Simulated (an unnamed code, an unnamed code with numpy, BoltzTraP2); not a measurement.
# SrTlI3 (invented, perovskite type): Seebeck coefficient, 300 K against p-type doping, fitted and tested on a withheld row

System: SrTlI3 (invented, perovskite type), 1 Tl, 1 Sr and 3 I in the cell, space group Pm-3m. Cell as run: a = 6.262, b = 6.262, c = 6.262 Å, angles 90.0, 90.0, 90.0°, 5 atoms. From the study “Band extrema and thermoelectric coefficients of SrTlI3 (invented, perovskite type)”.

Method: DFT PBEsol, scalar-relativistic, plane waves, PAW (unnamed code). Settings shared by all rows: cutoff 420 eV. The valence top is 3-fold degenerate, so holes have several branches whose masses depend on direction. Spin–orbit coupling, left out here, would split a branch off, which lowers the hole density of states and the p-type Seebeck coefficient. Semilocal functionals usually give gaps that are too small, and light masses that are too light along with them. Spin–orbit coupling is left out, which can shift and split bands of the heavier elements. The structure was built on a prototype and is not known to exist; its stability against other structures was not tested.

Boltzmann transport in rigid bands with a constant relaxation time, without phonon drag. Mean of the diagonal.

The table, with one value held back:

| p-type doping (cm⁻³) | Seebeck coefficient, 300 K (μV/K) |
| --- | --- |
| 1.000e17 | 893.7 |
| 1.000e18 | 695.2 |
| 3.000e18 | 600.6 |
| 1.000e19 | ? |
| 3.000e19 | 402.2 |
| 1.000e20 | 298.5 |
| 3.000e20 | 204.3 |
| 1.000e21 | 105.7 |

Fit the rows given and predict the Seebeck coefficient, 300 K at p-type doping = 1.000e19 cm⁻³.

**Law.** For a non-degenerate semiconductor the Seebeck coefficient moves by (k/e) ln 10 = 198 μV/K for each decade of carriers, a straight line in log10 n. Only rows with |S| over 200 μV/K (a picked bound, near the onset of degeneracy) and past any maximum of |S| are used. In symbols, S = c0 + c1 log10 n, with Seebeck coefficient, 300 K in μV/K.

**Fit.** Least squares on 6 rows: the means are 18.9052 for log10 n and 515.75 for the value; the sums about the means are Sxx = 8.62863 and Sxy = -1711.15. So c1 = Sxy/Sxx = -198.311 and c0 = 515.75 − c1 × 18.9052 = 4264.85.

| p-type doping (cm⁻³) | log10 n | computed | fit | computed − fit |
| --- | --- | --- | --- | --- |
| 1.000e17 | 17 | 893.7 | 893.56 | 0.14 |
| 1.000e18 | 18 | 695.2 | 695.25 | -0.05 |
| 3.000e18 | 18.477 | 600.6 | 600.66 | -0.06 |
| 3.000e19 | 19.477 | 402.2 | 402.35 | -0.15 |
| 1.000e20 | 20 | 298.5 | 298.63 | -0.13 |
| 3.000e20 | 20.477 | 204.3 | 204.04 | 0.26 |

The slope is -198 μV/K a decade, 100 % of the non-degenerate 198.

**Prediction.** At p-type doping = 1.000e19 cm⁻³, log10 n = 19, so the law predicts 496.94 μV/K. The computed value is 496.8 μV/K, 0.14 below the prediction (under 0.1 % of it). The row lies between fitted rows, so this is an interpolation. The miss is about equal to the rms residual of the fit, 0.15.

Wall times in the study that this comes from, which may hold more runs than are used here (unnamed code, PBEsol, SrTlI3, 5 atoms, cutoff 420 eV), all on 4 threads of Intel Xeon 6975P-C (Granite Rapids), shared host:

| run | k-mesh | dense mesh | runs | wall time |
| --- | --- | --- | --- | --- |
| SCF | 4×4×4 | – | 1 | 2.6 s |
| cell relaxation | 4×4×4 | – | 1 | 12 s |
| cell relaxation | 6×6×6 | – | 2 | 5.5 to 10 s each |
| SCF, dense-mesh levels and bands, from a saved state | 6×6×6 | 8×8×8 | 1 | 7.1 s |
| SCF and states at listed k-points, from a saved state | 6×6×6 | – | 3 | 4 to 24 s each |

[Hosts, paths, dates, database ids (printed as entryN), source tags and the programs' standing remarks are cut or masked in the printed files.]
